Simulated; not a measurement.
# NaCl between doped CaS leads: predicting the conductance at another density

Set-up. Plane waves with PAW datasets, PBE. The stack is CaS 8 / NaCl 2 planes of CaS (rock salt 001) and NaCl (rock salt 001). Added holes are compensated by a uniform background, densities are means over the cell, and G is the conductance at 300 K on a typed mesh. The net has a side of 4.031 Å , chosen from lattice constants near PBE's, with joins as laid. The error is the largest of the program's estimates from energy step, mesh, the leads' potential steps and neutrality.

What is known so far:

```tsv
holes (cm⁻³)	G (S/m²)	error (%)	lead step (meV)	G over the bare lead's
1e20	9.64e10	56	11	4.4e−3
2e21	3.96e12	52	18	0.031
```

Q: A third run has 2e20 holes a cm³. Take G ∝ nᵏ through the two rows and predict its conductance.

Working: The power is ln(3.96e12 / 9.64e10) / ln(2e21 / 1e20) = 3.72 / 3.00 = 1.24 (unrounded values). Then G = 9.64e10 × (2e20 / 1e20)^1.24 = 2.28e11 S/m².

Check: The run gave 2.09e11 S/m², with an error estimate of 57 %. The prediction is 1.09 times that, a miss under 10 %. With errors of this size the agreement may be partly chance.

**Limits.** The background also charges the layer, so its barrier shifts with the density. Light carriers are counted roughly on such meshes. No spin-orbit coupling or scattering. The rows shown are chosen by tests on error estimates (under 100 to 120 %), lead steps (under 150 meV, though the program warns over 25), intact interfaces and, for fits, a steady trend in the rows shown; the data set holds 51 series of this kind, and not all pass.

Measured cost of this study's runs, whether or not they are used above (PBE, cutoff 420 eV), all on 4 threads of Arm Neoverse V2, shared host:

| run | formula | atoms | charge | k-mesh | wall time |
| --- | --- | --- | --- | --- | --- |
| cell relaxation | NaCl | 4 | 0 | 6×6×4 | 2.3 s |
| SCF and bands | NaCl | 4 | 0 | 6×6×4 | 2 s |
| cell relaxation | CaS | 4 | 0 | 6×6×4 | 1.4 s |
| SCF and bands | CaS | 4 | 0 | 6×6×4 | 2.5 s |
| SCF and transmission | NaCa4S4Cl | 20 | +0.09281 | 12×12×3 | 7.9 min |
| SCF and transmission | NaCa4S4Cl | 20 | +0.04641 | 12×12×3 | 7.7 min |
| SCF and transmission | NaCa4S4Cl | 20 | +0.92812 | 12×12×3 | 12 min |

[Logs are printed without paths, hosts, clocks, repeated set-up lines and the standing remarks that a program may print on its own settings, such as how far it seeks lower states.]
